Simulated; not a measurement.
# How fast states decay through KRb2Na2Cl5, part 2 of 3

Aim: relax a made-up compound, KRb2Na2Cl5, and see how good a tunnel barrier it would be. It is built by putting Rb for part of the Na in the KNa4Cl5 structure of space group Immm, with the volume rescaled by atomic radii. The parent structure comes from the Materials Project.

r2SCAN DFT, plane waves, PAW files (the session's first sound run).

So far. Step 2 (Relaxing the new crystal): The largest force component on a free atom ends at 0.017 eV/Å.

The structure was built from a prototype and need not be the compound's stable phase.

**3. Band edges**

The energy window and the wavevectors of the next steps follow from the band edges, so these are searched first, off the mesh as well.

input.yaml reads:

```yaml
crystal:
  lattice:
    - [-2.1159789159, 3.1578076981, 11.0526916027]
    - [2.1159789159, -3.1578076981, 11.0526916027]
    - [2.1159789159, 3.1578076981, -11.0526916027]
  atoms:
    - { symbol: K, position: [0.0104418484, 0.0104418484, 0.0] }
    - { symbol: Na, position: [0.6026215547, 0.6026215547, 0.0] }
    - { symbol: Na, position: [0.1935891432, 0.1935891432, 0.0] }
    - { symbol: Rb, position: [0.7928889581, 0.7928889581, 0.0] }
    - { symbol: Rb, position: [0.4006300744, 0.4006300744, 0.0] }
    - { symbol: Cl, position: [0.9062428742, 0.4062428742, 0.5] }
    - { symbol: Cl, position: [0.684592077, 0.184592077, 0.5] }
    - { symbol: Cl, position: [0.2843874789, 0.7843874789, 0.5] }
    - { symbol: Cl, position: [0.5137559848, 0.0137559848, 0.5] }
    - { symbol: Cl, position: [0.1108500061, 0.6108500061, 0.5] }
kpoints:
  mp_grid: { grid: [8, 8, 8] }
  band_path: { path: [VBM, CBM], npoints: 30 }
scf:
  occupations: { method: fixed }
hamiltonian:
  xc: r2scan
output:
  eigenvalues: true
  write_potential: true
  write_density: true
  volumetric_format: npy
```

Run with:

```bash
$ dft run input.yaml --threads 2 --pin off --max-ram 4096MiB --backend cpu --events-out ev --progress --plain --runs-dir out
```

Numbers of over 12 decimals in the logs are rounded to 6 here.

The program printed:

```text
[...]
Crystal: 10 atoms, lattice volume = 295.410 Å³
Basis set: ecut = 500 eV, 7497 PW (Γ), FFT grids on a1−a2, a2, a2+a3, exchange–correlation on 240×360×128 points (64 copies of the dense FFT grid, shifted against one another)
Bands: 50, of which v1, the nominal top of the filled ones, is band 40 counted from 1 (39 counted from 0)
Symmetry: 4 space group operations
[...]
k-points: 95 of 512 (time reversal used)
[...]
SCF iter   1: F=—  HF=-16514.607513 eV  |F-HF|=—  |Δ(HF+E_count)|=         —  Δρ=4.99e-3  dr2=4.12e-2  dr2_τ=8.31e-3  ethr=1.77e-3  ⟨swp⟩=5.4  Hψ=15953  notcnv=0  defer=562
[...]
SCF iter   7: F=-16514.686539 eV  HF=-16514.686539 eV  |F-HF|=2.52e-9  |Δ(HF+E_count)|=   2.80e-8  Δρ=9.79e-7  dr2=2.81e-9  dr2_τ=1.25e-10  ethr=1.25e-10  ⟨swp⟩=3.0  Hψ=9697  notcnv=0
SCF 1 converged in 7 iterations: F = -16514.686539 eV  dr2 = 2.81e-9
[...]
NSCF: frozen V_eff on 46 k-points
[...]
SCF converged after 7 iterations
Free energy (F): -16514.686539 eV
[...]
Internal energy: -16514.686539 eV  (E = F + TS)
E sigma→0 (E₀):  -16514.686539 eV
Fermi energy:    0.684930 eV
[...]
--- Band table (eV; the first three rows and the last of 95) ---
  k-point 0: bands = [... 36 lower, 0.4421, 0.6156, 0.6322, 0.6849, 6.1906, 7.5079, 7.9353, 8.2602, ... 6 higher]
  k-point 1: bands = [... 36 lower, 0.3692, 0.4675, 0.5986, 0.6385, 6.6095, 7.8338, 8.1639, 8.3460, ... 6 higher]
  k-point 2: bands = [... 36 lower, 0.3175, 0.4147, 0.5304, 0.5700, 7.5767, 8.2922, 8.3610, 8.6296, ... 6 higher]
  k-point 94: bands = [... 36 lower, 0.4531, 0.5048, 0.5856, 0.6761, 6.7349, 6.8973, 7.4473, 8.4824, ... 6 higher]
```

Elapsed: 5.1 min, on 2 threads of Arm Neoverse V1, shared host; peak memory 1.9 GiB; 10 min of CPU time.

Numbers from this step:

| Property | Result |
| --- | --- |
| Fermi energy | 0.6849 eV |
| gap on the k-mesh | 5.506 eV |
| gap on path | 5.506 eV, by band count; negative where bands overlap |
| direct gap on path | 5.506 eV |
| edge places on path | 0, 0 1/A along the path |

Levels at VBM (eV): -1.07, -1.07, -1.01, -0.75, -0.60, -0.46, -0.43, -0.39, -0.35, -0.32, -0.32, -0.24, -0.07, -0.05, 0.00, 5.51, 6.82, 7.25, 7.58, 7.82.

The searched edges give 5.51 eV, as on the mesh.

**4. Complex bands**

This step: r2SCAN DFT, plane waves, PAW files; complex bands by layer matching along the plane's normal.

The same crystal is laid in a cell whose first two vectors span the (001) plane (indices of the standard conventional cell, whose axes can be ordered otherwise than in the bulk input). At fixed energy and wavevector in the plane the solver finds all kz, real and complex. A few wavevectors are listed, (0, 0) and (0.5, 0) in units of the plane's reciprocal vectors; the slowest state needn't be among them.

input.yaml reads:

```yaml
crystal:
  lattice:
    - [6.315615396, 0.0, 0.0]
    - [0.0, 4.231957832, 0.0]
    - [3.157807698, 2.115978916, 11.052691603]
  atoms:
    - { symbol: K, position: [0.0104418484, 0.0104418484, 0.9791163032] }
    - { symbol: Na, position: [0.6026215547, 0.6026215547, 0.7947568906] }
    - { symbol: Na, position: [0.1935891432, 0.1935891432, 0.6128217136] }
    - { symbol: Rb, position: [0.7928889581, 0.7928889581, 0.4142220838] }
    - { symbol: Rb, position: [0.4006300744, 0.4006300744, 0.1987398512] }
    - { symbol: Cl, position: [0.9062428742, 0.4062428742, 0.1875142516] }
    - { symbol: Cl, position: [0.684592077, 0.184592077, 0.630815846] }
    - { symbol: Cl, position: [0.2843874789, 0.7843874789, 0.4312250422] }
    - { symbol: Cl, position: [0.5137559848, 0.0137559848, 0.9724880304] }
    - { symbol: Cl, position: [0.1108500061, 0.6108500061, 0.7782999878] }
kpoints:
  mp_grid: { grid: [6, 6, 6] }
scf:
  occupations: { method: fixed }
hamiltonian:
  xc: r2scan
output:
  eigenvalues: true
  transmission:
    leads: [[0, 0]]
    kpoints: [[0.0, 0.0], [0.5, 0.0]]
    e_range: [-1.0, 6.51]
    de: 0.19
```

The program printed:

```text
[...]
Crystal: 10 atoms, lattice volume = 295.410 Å³
Basis set: ecut = 500 eV, 7497 PW (Γ), exchange–correlation on 192×128×360 points (64 copies of the dense FFT grid, shifted against one another)
Bands: 50, of which v1, the nominal top of the filled ones, is band 40 counted from 1 (39 counted from 0)
Symmetry: 4 space group operations
[...]
k-points: 46 of 216 (time reversal used)
[...]
SCF iter   1: F=—  HF=-16514.607637 eV  |F-HF|=—  |Δ(HF+E_count)|=         —  Δρ=4.99e-3  dr2=4.12e-2  dr2_τ=8.32e-3  ethr=1.77e-3  ⟨swp⟩=5.5  Hψ=7806  notcnv=0  defer=281
[...]
SCF iter   7: F=-16514.686532 eV  HF=-16514.686532 eV  |F-HF|=2.39e-9  |Δ(HF+E_count)|=   4.40e-8  Δρ=9.69e-7  dr2=2.87e-9  dr2_τ=1.30e-10  ethr=1.25e-10  ⟨swp⟩=2.6  Hψ=4421  notcnv=0
SCF 1 converged in 7 iterations: F = -16514.686532 eV  dr2 = 2.87e-9
[...]
transmission: 17 of 34 steps passed
transmission: 34 of 34 steps passed
SCF converged after 7 iterations
Free energy (F): -16514.686532 eV
[...]
Internal energy: -16514.686532 eV  (E = F + TS)
E sigma→0 (E₀):  -16514.686532 eV
Fermi energy:    0.684933 eV
[...]
--- Band table (eV; the first three rows and the last of 46) ---
  k-point 0: bands = [... 36 lower, 0.4421, 0.6156, 0.6322, 0.6849, 6.1906, 7.5079, 7.9353, 8.2602, ... 6 higher]
  k-point 1: bands = [... 36 lower, 0.4594, 0.5925, 0.6098, 0.6829, 6.2677, 7.4541, 7.6905, 8.4625, ... 6 higher]
  k-point 2: bands = [... 36 lower, 0.4891, 0.4998, 0.5954, 0.6785, 6.4829, 7.1988, 7.4887, 8.4867, ... 6 higher]
  k-point 45: bands = [... 36 lower, 0.3964, 0.4788, 0.4989, 0.5176, 8.6453, 8.6744, 8.7803, 8.8773, ... 6 higher]
--- Transmission ---
  basis      : 277 plane waves across, 17 finite elements along
  points     : 2, as listed
  energies   : 40 from -1.000000 to 6.410000 eV about the Fermi level, 0.190000 eV apart; the leads are filled to 2.752855 eV, and channels, transmission and decay are at 2.800000 eV
  crystal 0  : Na2Cl5K1Rb2, at the sites [0, 0], period 11.0527 Å: whole cells are its period
    offset         : up to 0.0000 Å between an atom of the period and one for which it stands
    channels       : 0.000000e0 a spin
    conductance    : none, the energies end too early or step too widely for 300 K: set another output.transmission.e_range or a lower de, or, where they end at an eighth of basis.ecutwfc, a higher one
    slowest decay  : 0.4075 /Å at (0.0000, 0.0000)
```

The job ended after 3.2 min (2 threads; peak memory 1.6 GiB).

Numbers from this step:

| Quantity | Value |
| --- | --- |
| level to which the leads are filled | 2.753 eV from the Fermi level |
| decay constant at the filling level, zone centre | 0.4075 Å⁻¹ |
| decay constant at the filling level, slowest listed point | 0.4075 Å⁻¹ |

K parallel (0, 0); values up to 1.5 1/Å, a degenerate pair printed once or twice; energies at which all values exceed this have no row. Im kz of the slowest decaying states against energy, zero at the highest filled level on the SCF mesh:

```
energy (eV)  decay 1 (Å⁻¹)  decay 2 (Å⁻¹)  decay 3 (Å⁻¹)  decay 4 (Å⁻¹)
      -1.00          0.402          0.697           1.14           1.23
      -0.62         0.0454          0.101          0.237          0.491
      -0.24         0.0537         0.0795          0.111          0.389
      -0.05         0.0248          0.162          0.233          0.235
       0.14          0.188          0.298          0.442          0.491
       0.52          0.291          0.376          0.615          0.678
       0.90          0.345          0.424          0.698          0.731
       1.28          0.378          0.456          0.748          0.764
       1.66          0.397          0.478          0.781          0.786
       2.04          0.408          0.492          0.799          0.803
       2.42          0.411          0.500          0.806          0.818
       2.80          0.407          0.504          0.809          0.826
       2.99          0.403          0.504          0.808          0.829
       3.37          0.390          0.501          0.805          0.831
       3.75          0.370          0.494          0.799          0.808
       4.13          0.342          0.483          0.773          0.790
       4.51          0.303          0.468          0.736          0.779
       4.89          0.248          0.448          0.697          0.765
       5.27          0.160          0.422          0.655          0.749
       5.65          0.387          0.610          0.711          0.730
       6.03          0.339          0.562          0.670          0.691
       6.41          0.260          0.512          0.627          0.647
```

K parallel (0.5, 0); values up to 1.5 1/Å, a degenerate pair printed once or twice; energies at which all values exceed this have no row. Im kz of the slowest decaying states against energy, zero at the highest filled level on the SCF mesh:

```
energy (eV)  decay 1 (Å⁻¹)  decay 2 (Å⁻¹)  decay 3 (Å⁻¹)  decay 4 (Å⁻¹)
      -1.00         0.0224          0.687          0.750           1.24
      -0.43         0.0789          0.207          0.556           1.20
      -0.05          0.188          0.397          0.701           1.18
       0.14          0.279          0.523          0.766           1.17
       0.52          0.364          0.646          0.838           1.15
       1.09          0.429          0.734          0.892           1.12
       1.66          0.463          0.779          0.918           1.09
       2.23          0.480          0.802          0.930           1.05
       2.80          0.484          0.812          0.934           1.01
       3.18          0.482          0.813          0.935          0.975
       3.75          0.471          0.808          0.921          0.934
       4.32          0.451          0.797          0.862          0.928
       4.89          0.421          0.780          0.801          0.914
       5.27          0.395          0.757          0.766          0.900
       5.84          0.341          0.686          0.740          0.872
       6.41          0.255          0.601          0.709          0.834
```

At the listed wavevectors the last open channel is at -0.24 eV and the next at +5.65 eV on the grid, wider than the gap, since narrow bands can fall between grid energies. At +2.80 eV, the grid energy nearest the filling level (the middle of the gap on the SCF mesh), the slowest state at the listed wavevectors decays with κ = 0.407 Å⁻¹, its amplitude falling by e over 2.5 Å. Through 1 nm of this crystal that state's transmission falls by exp(−2 × 0.407 Å⁻¹ × 10 Å) = 2.9e-4.

**5. Decay over the two-dimensional zone**

The listed points could miss the slowest state, so one energy near mid-gap is solved on a mesh of 8×12.

input.yaml, as its differences from that of step 4:

```diff
@@ -24,6 +24,2 @@
   eigenvalues: true
-  transmission:
-    leads: [[0, 0]]
-    kpoints: [[0.0, 0.0], [0.5, 0.0]]
-    e_range: [-1.0, 6.51]
-    de: 0.19
+  transmission: { leads: [[0, 0]], kmesh: [8, 12], e_range: [2.75, 2.76], de: 0.05 }
```

The program printed:

```text
[...]
Crystal: 10 atoms, lattice volume = 295.410 Å³
Basis set: ecut = 500 eV, 7497 PW (Γ), exchange–correlation on 192×128×360 points (64 copies of the dense FFT grid, shifted against one another)
Bands: 50, of which v1, the nominal top of the filled ones, is band 40 counted from 1 (39 counted from 0)
Symmetry: 4 space group operations
[...]
k-points: 46 of 216 (time reversal used)
[...]
SCF iter   1: F=—  HF=-16514.607637 eV  |F-HF|=—  |Δ(HF+E_count)|=         —  Δρ=4.99e-3  dr2=4.12e-2  dr2_τ=8.32e-3  ethr=1.77e-3  ⟨swp⟩=5.5  Hψ=7806  notcnv=0  defer=281
[...]
SCF iter   7: F=-16514.686532 eV  HF=-16514.686532 eV  |F-HF|=2.39e-9  |Δ(HF+E_count)|=   4.40e-8  Δρ=9.69e-7  dr2=2.87e-9  dr2_τ=1.30e-10  ethr=1.25e-10  ⟨swp⟩=2.6  Hψ=4421  notcnv=0
SCF 1 converged in 7 iterations: F = -16514.686532 eV  dr2 = 2.87e-9
[...]
transmission: 102 of 595 steps passed
transmission: 153 of 595 steps passed
[...]
transmission: 595 of 595 steps passed
SCF converged after 7 iterations
Free energy (F): -16514.686532 eV
[...]
Internal energy: -16514.686532 eV  (E = F + TS)
E sigma→0 (E₀):  -16514.686532 eV
Fermi energy:    0.684933 eV
[...]
--- Band table (eV; the first three rows and the last of 46) ---
  k-point 0: bands = [... 36 lower, 0.4421, 0.6156, 0.6322, 0.6849, 6.1906, 7.5079, 7.9353, 8.2602, ... 6 higher]
  k-point 1: bands = [... 36 lower, 0.4594, 0.5925, 0.6098, 0.6829, 6.2677, 7.4541, 7.6905, 8.4625, ... 6 higher]
  k-point 2: bands = [... 36 lower, 0.4891, 0.4998, 0.5954, 0.6785, 6.4829, 7.1988, 7.4887, 8.4867, ... 6 higher]
  k-point 45: bands = [... 36 lower, 0.3964, 0.4788, 0.4989, 0.5176, 8.6453, 8.6744, 8.7803, 8.8773, ... 6 higher]
--- Transmission ---
  basis      : 277 plane waves across, 17 finite elements along
  points     : 35, standing for a mesh of 8 x 12
  energies   : 1 from 2.750000 to 2.750000 eV about the Fermi level; the leads are filled to 2.752855 eV, and channels, transmission and decay are at 2.750000 eV
[...]
channels       : 0.000000e0 a spin
    conductance    : none, crystal 0 has no channel at the energies, or these end too early or step too widely for 300 K: set another output.transmission.e_range or a lower de, or, where they end at an eighth of basis.ecutwfc, a higher one
    slowest decay  : 0.4083 /Å at (0.0000, 0.0000)
```

Wall time 4.9 min (2 threads); peak memory 1.9 GiB; 9.7 min of CPU time.

Numbers from this step:

```
least decay constant on the mesh : 0.4083 Å⁻¹
```

Slowest decay constant (1/Å; 0 where a channel is open) over k1 and k2. At 2.7500 eV from the Fermi level.

Ten even steps from '0' (0.408) to '9' (0.742):
```
77777777
99766679
66666666
43332333
22100012
21100011
22100012
43332333
66666666
99766679
77777777
77787877
```
Columns: k1 (b1) from -0.5 to 0.375; rows upwards: k2 (b2) from -0.5 to 0.417.

The least value on the mesh is 0.408 Å⁻¹ at +2.75 eV. At that energy the listed points give about 0.408 Å⁻¹ by interpolation, so the mesh holds no clearly slower state.

**6. Band edges at another level, cutoff 420 eV**

This step: PBEsol DFT, plane waves, PAW files.

The edges again with PBEsol, at the same atoms. Against that run the cutoff is 420 eV against 500.

input.yaml reads:

```yaml
crystal:
  lattice:
    - [-2.1159789159, 3.1578076981, 11.0526916027]
    - [2.1159789159, -3.1578076981, 11.0526916027]
    - [2.1159789159, 3.1578076981, -11.0526916027]
  atoms:
    - { symbol: K, position: [0.0104418484, 0.0104418484, 0.0] }
    - { symbol: Na, position: [0.6026215547, 0.6026215547, 0.0] }
    - { symbol: Na, position: [0.1935891432, 0.1935891432, 0.0] }
    - { symbol: Rb, position: [0.7928889581, 0.7928889581, 0.0] }
    - { symbol: Rb, position: [0.4006300744, 0.4006300744, 0.0] }
    - { symbol: Cl, position: [0.9062428742, 0.4062428742, 0.5] }
    - { symbol: Cl, position: [0.684592077, 0.184592077, 0.5] }
    - { symbol: Cl, position: [0.2843874789, 0.7843874789, 0.5] }
    - { symbol: Cl, position: [0.5137559848, 0.0137559848, 0.5] }
    - { symbol: Cl, position: [0.1108500061, 0.6108500061, 0.5] }
kpoints:
  mp_grid: { grid: [8, 8, 8] }
  band_path: { path: [VBM, CBM], npoints: 30 }
scf:
  occupations: { method: fixed }
hamiltonian:
  xc: pbesol
output:
  eigenvalues: true
```

The program printed:

```text
[...]
Crystal: 10 atoms, lattice volume = 295.410 Å³
Basis set: ecut = 420 eV, 5761 PW (Γ), FFT grids on a1+a3, a2+a3, a3
Bands: 50, of which v1, the nominal top of the filled ones, is band 40 counted from 1 (39 counted from 0)
Symmetry: 4 space group operations
[...]
k-points: 95 of 512 (time reversal used)
[...]
SCF iter   1: F=—  HF=-16224.376165 eV  |F-HF|=—  |Δ(HF+E_count)|=         —  Δρ=3.17e-3  dr2=4.52e-2  ethr=1.77e-3  ⟨swp⟩=5.5  Hψ=17489  notcnv=0  defer=512
[...]
SCF iter   6: F=-16224.359430 eV  HF=-16224.359429 eV  |F-HF|=1.58e-7  |Δ(HF+E_count)|=   2.58e-6  Δρ=4.33e-6  dr2=5.95e-8  ethr=1.25e-10  ⟨swp⟩=14.4  Hψ=27005  notcnv=0
SCF 1 converged in 6 iterations: F = -16224.359430 eV  dr2 = 5.95e-8
[...]
SCF converged after 6 iterations
Free energy (F): -16224.359430 eV
[...]
Internal energy: -16224.359430 eV  (E = F + TS)
E sigma→0 (E₀):  -16224.359430 eV
Fermi energy:    1.035168 eV
[...]
--- Band table (eV; the first three rows and the last of 95) ---
  k-point 0: bands = [... 36 lower, 0.7904, 0.9601, 0.9744, 1.0352, 5.7221, 7.2258, 7.5214, 7.8089, ... 6 higher]
  k-point 1: bands = [... 36 lower, 0.7143, 0.8038, 0.9390, 0.9874, 6.1492, 7.5383, 7.7342, 7.9347, ... 6 higher]
  k-point 2: bands = [... 36 lower, 0.6631, 0.7522, 0.8659, 0.9186, 7.1258, 8.0039, 8.0393, 8.2455, ... 6 higher]
  k-point 94: bands = [... 36 lower, 0.7810, 0.8573, 0.9262, 1.0256, 6.3062, 6.4186, 7.1745, 8.1640, ... 6 higher]
```

Run time: 2.7 min. Hardware: 2 threads; peak memory 1.1 GiB; 5.3 min of CPU time.

Numbers from this step:

```
free energy        : -16224.3594 eV
Fermi energy       : 1.035 eV
gap on the k-mesh  : 4.687 eV
gap on path        : 4.687 eV, by band count; negative where bands overlap
direct gap on path : 4.687 eV
```

Levels at VBM (eV): -1.10, -1.09, -1.05, -0.76, -0.61, -0.46, -0.45, -0.39, -0.35, -0.32, -0.32, -0.24, -0.07, -0.06, 0.00, 4.69, 6.19, 6.49, 6.77, 7.15, 7.68, 7.79.

The searched edges give 4.69 eV, as on the mesh.

(Continued in part 3 of 3.)

[Logs are printed without paths, hosts, clocks, repeated set-up lines and the standing remarks that a program may print on its own settings, such as how far it seeks lower states.]

[Hosts, paths, dates, database ids (printed as entryN), source tags and the programs' standing remarks are cut or masked in the printed files.]
